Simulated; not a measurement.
```
λ, α²F and ρ(T) of Ir-Pd-Ir stack of (100) layers
1.0
     2.61757    0.00000    0.00000
     0.00000    2.61757    0.00000
     0.00000    0.00000   31.58000
Ir Pd
2 1
Direct
  0.00000 0.00000 0.17116
  0.00000 0.00000 0.30034
  0.50000 0.50000 0.23575
# method: DFT PBE, scalar-relativistic, plane waves, PAW
# program: unnamed code
# settings of one run: cutoff 420 eV, 12×12×1 k-mesh, Methfessel-Paxton occupations, smearing width 0.2 eV, 20×20×1 scattering mesh, 4×4×1 q-mesh
# cost: 9 runs, 25 min in all on 8 threads of Arm Neoverse V1, shared host (the runs of this entry)
# notes: In doubt: the program doubts the meshes or the phonons of the coupling sums (in some of the runs), which bears on λ, Tc and transport values. Values taken over the cell’s volume include its vacuum. The program’s warnings: eigensolver not converged and symmetry narrowed by fft grid. The resistivity is not converged: the component that moves most changes by 19 % between the two finest meshes at 300 K. No spin–orbit coupling, which matters for Ir. The structure is a hand-built model. The imaginary mode of the coarsest meshes is gone at the same wavevector on the finer ones. In the run quoted no mode is imaginary at the wavevectors of the 4×4×1 mesh; [rest of the remark cut]
# run: PBE, q 4×4×1, k 12×12×1, scattering 20×20×1
# coupling constant λ: 0.663
# log mean phonon energy ħω_log: 10.5 meV
# states at the Fermi level: 2.05 states/eV/spin/cell
# sheet resistance at 300 K: 127 Ω per square
# change between its two finest scattering meshes: λ 13 %, resistivity at 300 K 19 %
# time of that run: 7.5 min
```

[Logs are printed without paths, hosts, clocks, repeated set-up lines and the standing remarks that a program may print on its own settings, such as how far it seeks lower states.]

[Hosts, paths, dates, database ids (printed as entryN), source tags and the programs' standing remarks are cut or masked in the printed files.]
